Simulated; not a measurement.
# Transmission past a defect: SiC wire along [110], 4 atoms a period, H-terminated, Co placed on top of one Si, part 3 of 3

Wanted: the relaxed defect and the transmission past it, beside the channels of the perfect wire.

DFT PBE, plane waves, PAW; relaxation of a wire's period (the session's first sound run).

So far. Step 2 (Relaxation of atoms and period): The cell's length comes to 3.138 Å with spin left out. Step 3 (Bands of the perfect wire): At the computed energy nearest the Fermi level there are 0 channels a spin; the gap is 4.62 eV.

## (5) Transmission

This step: DFT PBE, plane waves, PAW; transmission of a junction in a wire.

The cell is now read as a scatterer between two semi-infinite leads, named by two sites one period apart. The scattering states in its self-consistent potential are matched to the leads' states at each energy. One point across is taken, as for a wire in vacuum.

input.yaml reads:

```yaml
crystal:
  lattice:
    - [11.58, 0.0, 0.0]
    - [0.0, 10.749, 0.0]
    - [0.0, 0.0, 28.2460241183]
  atoms:
    - { symbol: H, position: [0.2871202936, 0.5370654014, 0.0] }
    - { symbol: Si, position: [0.3675896373, 0.4280760071, 0.0] }
    - { symbol: C, position: [0.6506182211, 0.5702270909, 0.0] }
    - { symbol: H, position: [0.7078164076, 0.6521528514, 0.0] }
    - { symbol: H, position: [0.7068425734, 0.4874194809, 0.0] }
    - { symbol: C, position: [0.4584082038, 0.4334419016, 0.0555555711] }
    - { symbol: H, position: [0.4886189983, 0.6870491208, 0.0555555711] }
    - { symbol: H, position: [0.5119715889, 0.3481642944, 0.0555555711] }
    - { symbol: Si, position: [0.5604813472, 0.5709180389, 0.0555555711] }
    - { symbol: H, position: [0.2955787565, 0.3121016839, 0.0] }
    - { symbol: H, position: [0.2871202936, 0.5370654014, 0.1111111067] }
    - { symbol: Si, position: [0.3675896373, 0.4280760071, 0.1111111067] }
    - { symbol: C, position: [0.6506182211, 0.5702270909, 0.1111111067] }
    - { symbol: H, position: [0.7078164076, 0.6521528514, 0.1111111067] }
    - { symbol: H, position: [0.7068425734, 0.4874194809, 0.1111111067] }
    - { symbol: C, position: [0.4584082038, 0.4334419016, 0.1666666778] }
    - { symbol: H, position: [0.4886189983, 0.6870491208, 0.1666666778] }
    - { symbol: H, position: [0.5119715889, 0.3481642944, 0.1666666778] }
    - { symbol: Si, position: [0.5604813472, 0.5709180389, 0.1666666778] }
    - { symbol: H, position: [0.2955787565, 0.3121016839, 0.1111111067] }
    - { symbol: H, position: [0.2871202936, 0.5370654014, 0.2222222134] }
    - { symbol: Si, position: [0.3675896373, 0.4280760071, 0.2222222134] }
    - { symbol: C, position: [0.6506182211, 0.5702270909, 0.2222222134] }
    - { symbol: H, position: [0.7078164076, 0.6521528514, 0.2222222134] }
    - { symbol: H, position: [0.7068425734, 0.4874194809, 0.2222222134] }
    - { symbol: C, position: [0.4584082038, 0.4334419016, 0.2777777845] }
    - { symbol: H, position: [0.4886189983, 0.6870491208, 0.2777777845] }
    - { symbol: H, position: [0.5119715889, 0.3481642944, 0.2777777845] }
    - { symbol: Si, position: [0.5604813472, 0.5709180389, 0.2777777845] }
    - { symbol: H, position: [0.2955787565, 0.3121016839, 0.2222222134] }
[... 55 atom lines left out ...]
    - { symbol: C, position: [0.4584082038, 0.4334419016, 0.9444444602] }
    - { symbol: H, position: [0.4886189983, 0.6870491208, 0.9444444602] }
    - { symbol: H, position: [0.5119715889, 0.3481642944, 0.9444444602] }
    - { symbol: Si, position: [0.5604813472, 0.5709180389, 0.9444444602] }
    - { symbol: H, position: [0.2955787565, 0.3121016839, 0.8888888891] }
    - { symbol: Co, position: [0.4666981865, 0.6637477905, 0.4448525551], spin: 2.0 }
magnetization:
  spin_polarized: true
kpoints:
  mp_grid: { grid: [1, 1, 3] }
scf:
  occupations: { method: fermi_dirac, width: 0.05 }
hamiltonian:
  xc: pbe
output:
  transmission:
    e_range: [-1.26, 1.26]
    de: 0.035
    kmesh: [1, 1]
    reduced_basis: true
    leads: [[81, 1]]
  dos: { projected: true, e_range: [-4, 3] }
  write_potential: true
  write_density: true
  volumetric_format: npy
  elf: true
basis:
  ecutwfc: "350 eV"
```

Run with:

```sh
> dft run input.yaml --threads 4 --pin off --max-ram 16384MiB --backend cpu --events-out ev --progress --plain --runs-dir out
```

Numbers of over 12 decimals in the logs are rounded to 6 here.

Output:

```text
[...]
Crystal: 91 atoms, lattice volume = 3515.879 Å³
Basis set: ecut = 350 eV, 52301 PW (Γ)
Bands: 200, of which v1, the nominal top of the filled ones, is band 108 counted from 1 (107 counted from 0)
Symmetry: 1 space group operations
[...]
k-points: 2 of 3 (time reversal used)
[...]
Starting moments: Σ|m| = 2 μB on 1 of 91 sites
[...]
SCF iter   1: F=—  HF=-22006.423551 eV  |F-HF|=—  |Δ(HF+E_count)|=         —  Δρ=3.40e-2 (↑3.04e-2 ↓3.40e-2)  dr2=1.74e2  dr2_m=1.68e0  M=1.000 μB ∫|m|=1.444 μB  β_m=0.30  ethr=3.10e-3  ⟨swp⟩=9.0  Hψ=4731  notcnv=0  defer=106
[...]
SCF iter   2: F=—  HF=-21964.534817 eV  |F-HF|=—  |Δ(HF+E_count)|=    4.19e1  Δρ=2.23e-2 (↑2.23e-2 ↓1.87e-2)  dr2=5.22e1  dr2_m=4.64e-1  M=1.000 μB ∫|m|=1.733 μB  β_m=0.30  ethr=3.10e-3  ⟨swp⟩=3.5  Hψ=1650  notcnv=0  defer=343
spin-set hold released at iteration 2 (site moments show no strong build): the magnetisation degrees of freedom join the quasi-Newton model from the next iteration; the mixer history was kept
SCF iter   3: F=—  HF=-21961.747468 eV  |F-HF|=—  |Δ(HF+E_count)|=    2.79e0  Δρ=3.61e-2 (↑1.62e-2 ↓3.61e-2)  dr2=8.12e1  dr2_m=3.84e0  M=0.008 μB ∫|m|=0.266 μB  β_m=0.30  ethr=3.10e-3  ⟨swp⟩=4.0  Hψ=1713  notcnv=0  defer=349
[...]
SCF iter  15: F=-21951.942526 eV  HF=-21951.942526 eV  |F-HF|=6.45e-8  |Δ(HF+E_count)|=   3.97e-8  Δρ=1.16e-6 (↑6.96e-7 ↓1.16e-6)  dr2=8.20e-8  dr2_m=4.70e-9  M=1.000 μB ∫|m|=1.360 μB  ethr=4.65e-11  ⟨swp⟩=20.8  Hψ=8047  notcnv=0
SCF 1 converged in 15 iterations: F = -21951.942526 eV  dr2 = 8.20e-8
[...]
transmission: 66 of 396 steps passed
transmission: 99 of 396 steps passed
[...]
transmission: 396 of 396 steps passed
WARN: The output density's exchange-correlation potential varies sharply where the density is thin. Do not read a vacuum level from v_tot or v_xc, or from such a field of the output density. On a cell that repeats whose density bears no net charge and no dipole along the vacuum's axis use v_es (v_loc + v_h of the components); under efield.dipole_correction with no amplitude use v_es + v_field, which holds any externa [...]
Second SCF, for the conductance: iteration 1, dr2 4.817e-7 eV
Second SCF, for the conductance: iteration 2, dr2 4.026e-7 eV
Second SCF, for the conductance: iteration 3, dr2 8.385e-8 eV
transmission: 66 of 396 steps passed
transmission: 99 of 396 steps passed
[...]
transmission: 396 of 396 steps passed
SCF converged after 15 iterations
Magnetization: 1.0000 μB (108.0000 up, 107.0000 down)
Absolute magnetization: 1.3603 μB (∫|ρ↑−ρ↓|, with the PAW one-centre terms)
[...]
Per-site moments (μB) at R_I (Å): [(-9.205827053413703e-8, 0.617483), (-5.747008053145079e-7, 0.617483), (1.0288736197116541e-6, 0.454538), (1.0224494983528875e-8, 0.454538), (-1.8361625030219295e-7, 0.454907), (-8.012914247162347e-7, 0.456549), (-4.682172281421774e-7, 0.618851), (-7.114784639970963e-8, 0.456549), (1.0316106925978473e-6, 0.618851), (-2.816566740294201e-7, 0.618667), (4.112643241799749e-8, 0.617483),  [...]
Free energy (F): -21951.942526 eV
[...]
Internal energy: -21951.942524 eV  (E = F + TS)
E sigma→0 (E₀):  -21951.942525 eV
Entropy (-TS):   -0.000002 eV (-0.000 meV/atom)
Fermi energy:    -1.944277 eV
[...]
--- Band table (eV) ---
  k-point 0 ↑: bands = [... 104 lower, -3.3664, -3.2425, -3.0297, -2.8287, -0.3707, 0.6272, 0.8160, 0.9309, ... 88 higher]
  k-point 1 ↑: bands = [... 104 lower, -3.3665, -3.2424, -3.0297, -2.8286, -0.3706, 0.6737, 0.7872, 0.8952, ... 88 higher]
  k-point 0 ↓: bands = [... 104 lower, -2.9181, -2.7139, -2.6301, -1.2681, -0.2327, 0.6622, 0.8822, 0.9950, ... 88 higher]
  k-point 1 ↓: bands = [... 104 lower, -2.9180, -2.7140, -2.6301, -1.2680, -0.2327, 0.7160, 0.8568, 0.9102, ... 88 higher]
--- Transmission ---
  basis      : 911 plane waves across, 33 finite elements along
  points     : 1, standing for a mesh of 1 x 1
[...]
crystal 0  : C2H6Si2, at the sites [81, 1], period 3.1384 Å, over 18.83 Å; its Hamiltonian steps by up to 6.8 meV
[...]
channels       : 0.000000e0 up, 0.000000e0 down
[...]
slowest decay  : 0.2798 /Å at (0.0000, 0.0000)
  junction   : crystal 0 to crystal 0, 1.48 to 26.59 Å
    transmission   : 0.000000e0 up, 0.000000e0 down
[...]
```

It took 19 min on 4 threads of Intel Xeon Platinum 8488C (Sapphire Rapids), shared host; peak memory 8.1 GiB.

This step gave:

```
total moment                                                    : 1.0000 μB
absolute moment                                                 : 1.360 μB
transmission at the energy nearest the Fermi level, spin up     : 0
transmission at the energy nearest the Fermi level, spin down   : 0
channels at the energy nearest the Fermi level, spin up         : 0
channels at the energy nearest the Fermi level, spin down       : 0
step of the lead's Hamiltonian                                  : 6.8 meV
slowest decay in the lead at the energy nearest the Fermi level : 0.2798 Å⁻¹
```

The transmission by energy, zero at the Fermi level:

| energy (eV) | spin up | spin down |
| --- | --- | --- |
| -1.26 | 0 | 0 |
| -1.19 | 0 | 0 |
| -1.08 | 0 | 0 |
| -1.01 | 0 | 0 |
| -0.91 | 0 | 0 |
| -0.84 | 0 | 0 |
| -0.73 | 0 | 0 |
| -0.67 | 0 | 0 |
| -0.56 | 0 | 0 |
| -0.49 | 0 | 0 |
| -0.39 | 0 | 0 |
| -0.32 | 0 | 0 |
| -0.21 | 0 | 0 |
| -0.14 | 0 | 0 |
| -0.04 | 0 | 0 |
| 0.00 | 0 | 0 |
| 0.04 | 0 | 0 |
| 0.14 | 0 | 0 |
| 0.21 | 0 | 0 |
| 0.32 | 0 | 0 |
| 0.39 | 0 | 0 |
| 0.49 | 0 | 0 |
| 0.56 | 0 | 0 |
| 0.67 | 0 | 0 |
| 0.73 | 0 | 0 |
| 0.84 | 0 | 0 |
| 0.91 | 0 | 0 |
| 1.01 | 0 | 0 |
| 1.08 | 0 | 0 |
| 1.19 | 0 | 0 |
| 1.26 | 0 | 0 |

Table of open channels of the lead by energy, zero at the Fermi level:

| energy (eV) | spin up | spin down |
| --- | --- | --- |
| -1.26 | 0 | 0 |
| -1.19 | 0 | 0 |
| -1.08 | 0 | 0 |
| -1.01 | 0 | 0 |
| -0.91 | 0 | 0 |
| -0.84 | 0 | 0 |
| -0.73 | 0 | 0 |
| -0.67 | 0 | 0 |
| -0.56 | 0 | 0 |
| -0.49 | 0 | 0 |
| -0.39 | 0 | 0 |
| -0.32 | 0 | 0 |
| -0.21 | 0 | 0 |
| -0.14 | 0 | 0 |
| -0.04 | 0 | 0 |
| 0.00 | 0 | 0 |
| 0.04 | 0 | 0 |
| 0.14 | 0 | 0 |
| 0.21 | 0 | 0 |
| 0.32 | 0 | 0 |
| 0.39 | 0 | 0 |
| 0.49 | 0 | 0 |
| 0.56 | 0 | 0 |
| 0.67 | 0 | 0 |
| 0.73 | 0 | 0 |
| 0.84 | 0 | 0 |
| 0.91 | 0 | 0 |
| 1.01 | 0 | 0 |
| 1.08 | 0 | 0 |
| 1.19 | 0 | 0 |
| 1.26 | 0 | 0 |

Projected DOS an atom over height of the atomic layer and energy from the Fermi level.  broadened by a Gaussian of 0.15 eV, since few k-points sample the long cell.

Ten even steps from '0' (0.00 states/eV) to '9' (1.33 states/eV), each cell a mean:
```
000000000000000000
000000000000000000
000000001000000000
000000002000000000
000000000000000000
000000000000000000
000000000000000000
000000000000000000
000000004000000000
000000019100000000
000000008000000000
000000007000000000
000000002000000000
000000000000000000
000000000000000000
000000000000000000
010101121211010101
121212131212121212
121212111102121212
131213110113131313
363737310137373636
686777720277676867
```
Columns: height of the atomic layer (Å) from 0 to 26.7; rows upwards: energy from the Fermi level (eV) from -3.98 to 1.47.

Site moment by element, in μB:

| element | atoms | mean | spread (r.m.s.) | least | largest |
| --- | --- | --- | --- | --- | --- |
| H | 54 | 0.000 | 0.003 | -0.007 | 0.015 |
| Si | 18 | 0.000 | 0.001 | -0.003 | 0.002 |
| C | 18 | 0.000 | 0.001 | -0.002 | 0.001 |
| Co | 1 | 0.710 | 0.000 | 0.710 | 0.710 |

The atoms farthest from the mean of their element:

| atom | x, y, z (Å) | site moment (μB) |
| --- | --- | --- |
| H41 | 3.92, 6.45, 12.57 | 0.015 |
| H50 | 3.02, 4.31, 12.57 | 0.008 |
| H47 | 5.62, 7.23, 14.13 | -0.007 |
| H37 | 5.62, 7.23, 11.00 | -0.007 |
| Si49 | 6.66, 5.83, 14.00 | -0.003 |
| Si39 | 6.64, 5.84, 11.10 | -0.002 |
| Si42 | 4.41, 4.90, 12.56 | 0.002 |
| C43 | 7.86, 5.50, 12.54 | -0.002 |

Spin density in the ca plane at fractional y = 0.415, with atoms of Si and C and H within 0.2 Å of it.

Ten even steps from '0' (-0.55 × 1e-2 e/Å³) to '9' (1.15 × 1e-2 e/Å³), each cell a mean:
```
33333333333333333333333333333333333333333333
33333333333333333333333333333333333333333333
33333333333333333333333333333333333333333333
33333333333333333333333333333333333333333333
33333333333333333333333333333333333333333333
33333333333333333333333333333333333333333333
44333333333333333333333333333333333333333333
34333333333333333333333333333333333333333333
23222233333333333333333333333333333333333333
33222223333333333333333333333333333333333333
33322223333333333333333333333333333333333333
33321223333333333333333333333333333333333333
33210023333333333333333333333333333333333333
23210123333333333333333333333333333333333333
33222233333333333333333333333333333333333333
34333333333333333333333333333333333333333333
45433333333333333333333333333333333333333333
69633333333333333333333333333333333333333333
45433333333333333333333333333333333333333333
33333333333333333333333333333333333333333333
33333333333333333333333333333333333333333333
33333333333333333333333333333333333333333333
33333333333333333333333333333333333333333333
33333333333333333333333333333333333333333333
```
Columns run along c (16.0 Å, from fractional 0.43 to 1.00 of the cell), rows up along a (11.6 Å). Atoms in or near the plane, at fractional coordinates: H at (0.44, 0.72), C at (0.50, 0.46), H at (0.45, 0.26), Si at (0.56, 0.37), C at (0.61, 0.46), Si at (0.67, 0.37), C at (0.72, 0.46), Si at (0.78, 0.37), C at (0.83, 0.46), Si at (0.89, 0.37), C at (0.94, 0.46).

ELF of down spins in the ca plane at fractional y = 0.415, with atoms of Si and C and H within 0.2 Å of it. It is the smooth field of the valence electrons, not physical close to the nuclei.

Ten even steps from '0' (0.00 × 1e-1) to '9' (9.99 × 1e-1), each cell a mean:
```
00000000000000000000000000000000000000000000
00000000000000000000000000000000000000000000
00000000000000000000000000000000000000000000
00001200000012100000012000000122100000022100
00046641000156630000366300002577620000366410
00269973000389861001589620015899951001588620
00279983000489971001589720015999961001588610
00147751000157740000256310013688741000244200
00002210000012100000001000012344321100000000
11000000111000000110000002221111112321000001
55310002554200013554100025653100135663100135
77531025676420135776410256665311256666311356
34664367535753466336753675137643674147744773
56885488747974588558863798568854897579835886
78862258878852378778732478778732587788423687
44422224444422224444322134444566544343222244
01234432101244432101344421014899961012444310
00134431000234421000244320017999982002344210
00012210000012110000112110017999992000121100
00000000000000000000000000006999981000000000
00000000000000000000000000002799840000000000
00000000000000000000000000000244310000000000
00000000000000000000000000000000000000000000
00000000000000000000000000000000000000000000
```
Columns run along c (16.0 Å, from fractional 0.05 to 0.62 of the cell), rows up along a (11.6 Å). Atoms in or near the plane, at fractional coordinates: C at (0.06, 0.46), Si at (0.11, 0.37), C at (0.17, 0.46), Si at (0.22, 0.37), C at (0.28, 0.46), Si at (0.33, 0.37), C at (0.39, 0.46), H at (0.44, 0.72), C at (0.50, 0.46), H at (0.45, 0.26), Si at (0.56, 0.37), C at (0.61, 0.46).

Electrostatic potential energy in the ca plane at fractional y = 0.415, with atoms of Si and C and H within 0.2 Å of it. With pseudopotentials it is smooth inside the atoms' cores, unlike the true potential.

Values in eV, 13 rows by 16 columns, each cell a mean:
```
  2   2   2   2   2   2   2   2   2   2   2   2   2   2   2   2
  2   2   2   2   2   2   2   2   2   2   2   2   2   2   2   2
  0   1   2   1   1   1   1   1   1   1   1   1   1   1   1   1
-20   1   1   0   1   1   0   1   1   0   0   1   0   0   1   0
 -1   0   0   1   1   1   1   1   1   1   1   1   1   1   1   1
  1  -1  -1   1   0  -1   1   0  -1   1   1  -1   1   1  -1   1
 -3 -20 -25  -3 -13 -27  -2  -9 -28  -2  -6 -31  -3  -4 -31  -5
-33 -18 -21 -37 -21 -22 -31 -21 -24 -28 -22 -25 -26 -25 -25 -23
-28  -6  -7 -40 -15  -5 -39 -21  -3 -36 -25  -3 -32 -30  -2 -27
-17   0   0  -3  -1   0  -3  -1   0  -3  -2   1  -3  -2   1  -2
  1   2   2   2   2   2   2   2   2   2   2   2   2   2   2   2
  2   2   2   2   2   2   2   2   2   2   2   2   2   2   2   2
  2   2   2   2   2   2   2   2   2   2   2   2   2   2   2   2
```
Columns run along c (16.0 Å, from fractional 0.43 to 1.00 of the cell; values clipped at the 3rd and 97th percentile), rows up along a (11.6 Å). Atoms in or near the plane, at fractional coordinates: H at (0.44, 0.72), C at (0.50, 0.46), H at (0.45, 0.26), Si at (0.56, 0.37), C at (0.61, 0.46), Si at (0.67, 0.37), C at (0.72, 0.46), Si at (0.78, 0.37), C at (0.83, 0.46), Si at (0.89, 0.37), C at (0.94, 0.46).

The transmission at the computed energy nearest the Fermi level is 0 and 0 for spin up and down, with 0 spin-up and 0 spin-down channels open in the lead. The lead's Hamiltonian steps by 6.8 meV, which the program lets pass, though it counts in the error estimate.

## (6) The same system on other settings

This step: DFT PBE, plane waves, PAW; channels and complex bands of a perfect wire; changed: output.transmission.temperature = 900.0, output.transmission.reduced_basis = false.

System of this step: SiC wire along [110], 4 atoms a period, H-terminated. The cell holds 10 atoms: 6 H, 2 Si and 2 C. Cell: a = 11.580 Å, b = 10.749 Å, c = 3.138 Å, α = 90.0°, β = 90.0°, γ = 90.0°. Vacuum lies along a and b. The structure's axis is c.

The atoms of the run on the perfect lead are kept and the input is varied, to see whether the result depends on it.

input.yaml reads:

```yaml
crystal:
  lattice:
    - [11.58, 0.0, 0.0]
    - [0.0, 10.749, 0.0]
    - [0.0, 0.0, 3.1384471243]
  atoms:
    - { symbol: H, position: [0.287120269, 0.537065396, 0.0] }
    - { symbol: Si, position: [0.367589608, 0.428076031, 0.0] }
    - { symbol: C, position: [0.650618179, 0.570227094, 0.0] }
    - { symbol: H, position: [0.707816386, 0.652152837, 0.0] }
    - { symbol: H, position: [0.706842544, 0.487419448, 0.0] }
    - { symbol: C, position: [0.458408226, 0.433441878, 0.5] }
    - { symbol: H, position: [0.488619003, 0.687049086, 0.5] }
    - { symbol: H, position: [0.511971598, 0.348164281, 0.5] }
    - { symbol: Si, position: [0.560481315, 0.570918, 0.5] }
    - { symbol: H, position: [0.295578743, 0.312101708, 0.0] }
kpoints:
  mp_grid: { grid: [1, 1, 26] }
scf:
  occupations: { method: fermi_dirac, width: 0.05 }
hamiltonian:
  xc: pbe
output:
  transmission:
    e_range: [-1.26, 1.26]
    de: 0.035
    kmesh: [1, 1]
    reduced_basis: false
    leads: [[0, 0]]
    temperature: 900.0
basis:
  ecutwfc: "350 eV"
```

Output:

```text
[...]
Crystal: 10 atoms, lattice volume = 390.653 Å³
Basis set: ecut = 350 eV, 5807 PW (Γ)
Bands: 21, of which v1, the nominal top of the filled ones, is band 11 counted from 1 (10 counted from 0)
Symmetry: 2 space group operations
[...]
k-points: 14 of 26
[...]
SCF iter   1: F=—  HF=-1869.822643 eV  |F-HF|=—  |Δ(HF+E_count)|=         —  Δρ=2.05e-3  dr2=2.11e-2  ethr=1.77e-3  ⟨swp⟩=8.3  Hψ=2177  notcnv=0  defer=5
[...]
SCF iter   7: F=-1869.833926 eV  HF=-1869.833926 eV  |F-HF|=2.04e-9  |Δ(HF+E_count)|=   2.77e-7  Δρ=2.06e-6  dr2=2.08e-8  ethr=4.55e-10  ⟨swp⟩=11.2  Hψ=1665  notcnv=0
SCF 1 converged in 7 iterations: F = -1869.833926 eV  dr2 = 2.08e-8
[...]
transmission: 4 of 4 steps passed
Second SCF, for the conductance: iteration 1, dr2 2.191e-8 eV
Second SCF, for the conductance: iteration 2, dr2 2.645e-9 eV
Second SCF, for the conductance: iteration 3, dr2 4.242e-10 eV
transmission: 4 of 4 steps passed
SCF converged after 7 iterations
Free energy (F): -1869.833926 eV
[...]
Internal energy: -1869.833926 eV  (E = F + TS)
E sigma→0 (E₀):  -1869.833926 eV
Fermi energy:    -1.755604 eV
[...]
--- Band table (eV; the first three rows and the last of 14) ---
  k-point 0: bands = [... 7 lower, -5.8229, -4.9581, -4.8722, -4.0606, 0.5556, 0.8145, 1.4274, 1.5343, ... 6 higher]
  k-point 1: bands = [... 7 lower, -5.8264, -5.0651, -4.8642, -4.1422, 0.6208, 0.8358, 1.4554, 1.5648, ... 6 higher]
  k-point 2: bands = [... 7 lower, -5.8472, -5.3058, -4.8938, -4.3601, 0.7806, 0.9005, 1.5284, 1.6495, ... 6 higher]
  k-point 13: bands = [... 7 lower, -6.2245, -6.1966, -5.8876, -5.7795, 1.2356, 1.2996, 2.8804, 2.8970, ... 6 higher]
--- Transmission ---
  basis      : 911 plane waves across, 4 finite elements along
  points     : 1, standing for a mesh of 1 x 1
[...]
crystal 0  : H6Si2C2, at the sites [0, 0], period 3.1384 Å: whole cells are its period
[...]
channels       : 0.000000e0 a spin
[...]
slowest decay  : 0.2779 /Å at (0.0000, 0.0000)
```

The job ended after 11 min (4 threads; peak memory 6.7 GiB; 41 min of CPU time).

This step gave:

| Property | Result |
| --- | --- |
| slowest decay in the lead at the energy nearest the Fermi level | 0.2779 Å⁻¹ |

The open channels of the lead, one spin stays at 0 for energy from -1.26 to 1.26 eV.

It took 11 min against 2.8 min for the run it varies.

The slowest decay in the lead at the energy nearest the Fermi level and band gap stay within 0.2 % plus 0.001 of the run it varies.

## (7) Summary of results

In words: The undoped leads have a gap, so the conductance at their level is exponentially small; the transmission in the bands is what a gate or doping would reach. Transport is coherent and elastic here: the atoms are frozen, so scattering by vibrations plays no part. Plain hydrogen on a compound's surface is a simple closure: it may leave surface states, and facets that end in unlike atoms put a field across the wire, both of which shrink the gap. No search over magnetic orders was made; another may lie lower. A cutoff under the files' recommended one was taken to save time; its effect on T(E) was not tested here. A relaxation stopped at its step or time limit before it met its force limit, and the later steps went on from its last geometry, which is not a minimum.

[Logs are printed without paths, hosts, clocks, repeated set-up lines and the standing remarks that a program may print on its own settings, such as how far it seeks lower states.]

[Hosts, paths, dates, database ids (printed as entryN), source tags and the programs' standing remarks are cut or masked in the printed files.]
